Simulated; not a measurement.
## Sc(0001): dipole of the cell against applied field, fitted and tested on a withheld row

System: Sc(0001), 6 Sc in the cell. Cell as run: a = 3.310, b = 3.310, c = 31.190 Å, angles 90.0, 90.0, 60.0°, 6 atoms. From the study “How Sc(0001) screens a field”.

Method: plane-wave DFT, PBE, built-in PAW; screening of a field by a metal slab. The program's warnings: vacuum below Fermi and xc potential rough in thin density. The atoms are held at bulk positions with the tabulated experimental lattice constant.

The table, with one value held back:

```
applied field (V/Å)  dipole of the cell (e·Å)
               -0.2                   -0.1931
               -0.1                   -0.0965
              -0.05                   -0.0482
                  0                    0.0000
               0.05                    0.0482
                0.1                         ?
                0.2                    0.1931
                0.4                    0.3866
```

What dipole of the cell should the row at applied field = 0.1 V/Å hold? Fit a suitable law to the other rows.

**Law.** In a weak field the induced dipole is proportional to the field, so the points should lie on a straight line whose intercept is the permanent dipole. In symbols, p = c0 + c1 F, with dipole of the cell in e·Å.

**Fit.** Least squares on 7 rows: the means are 0.0428571 for F and 0.0414429 for the value; the sums about the means are Sxx = 0.242143 and Sxy = 0.233917. So c1 = Sxy/Sxx = 0.966029 and c0 = 0.0414429 − c1 × 0.0428571 = 4.1593e-5.

| applied field (V/Å) | computed | fit | computed − fit |
| --- | --- | --- | --- |
| -0.2 | -0.1931 | -0.19316 | 0.00006 |
| -0.1 | -0.0965 | -0.09656 | 0.00006 |
| -0.05 | -0.0482 | -0.04826 | 0.00006 |
| 0 | 0.0000 | 0.00004 | -0.00004 |
| 0.05 | 0.0482 | 0.04834 | -0.00014 |
| 0.2 | 0.1931 | 0.19325 | -0.00015 |
| 0.4 | 0.3866 | 0.38645 | 0.00015 |

The slope, 0.966 e Å²/V, is the response of the cell; times 14.40 eV Å it is a polarisability volume α of 13.9 Å³. Over the cell's area of 9.488 Å², 4πα/A = 18.4 Å, which in a slab model is d (1 − 1/ε).

**Prediction.** At applied field = 0.1 V/Å the law predicts 0.09664 e·Å. The computed value is 0.0965 e·Å, 0.00014 below the prediction (0.1 % of it). The row lies between fitted rows, so this is an interpolation. The miss is 1.4 times the rms residual of the fit, 0.00010.

Wall times in the study that this comes from, which may hold more runs than are used here (SCF, PBE, Sc, 6 atoms, k-mesh 18×18×1, cutoff 420 eV): 8 runs, 37 to 52 s each, on 2 threads of Arm Neoverse V1, shared host.

[Logs are printed without paths, hosts, clocks, repeated set-up lines and the standing remarks that a program may print on its own settings, such as how far it seeks lower states.]

[Hosts, paths, dates, database ids (printed as entryN), source tags and the programs' standing remarks are cut or masked in the printed files.]

[Maps of the electrostatic potential energy from the program leave out the sawtooth potential of an applied field or a dipole correction, so their vacuum need not be flat; planar profiles and work functions include it.]
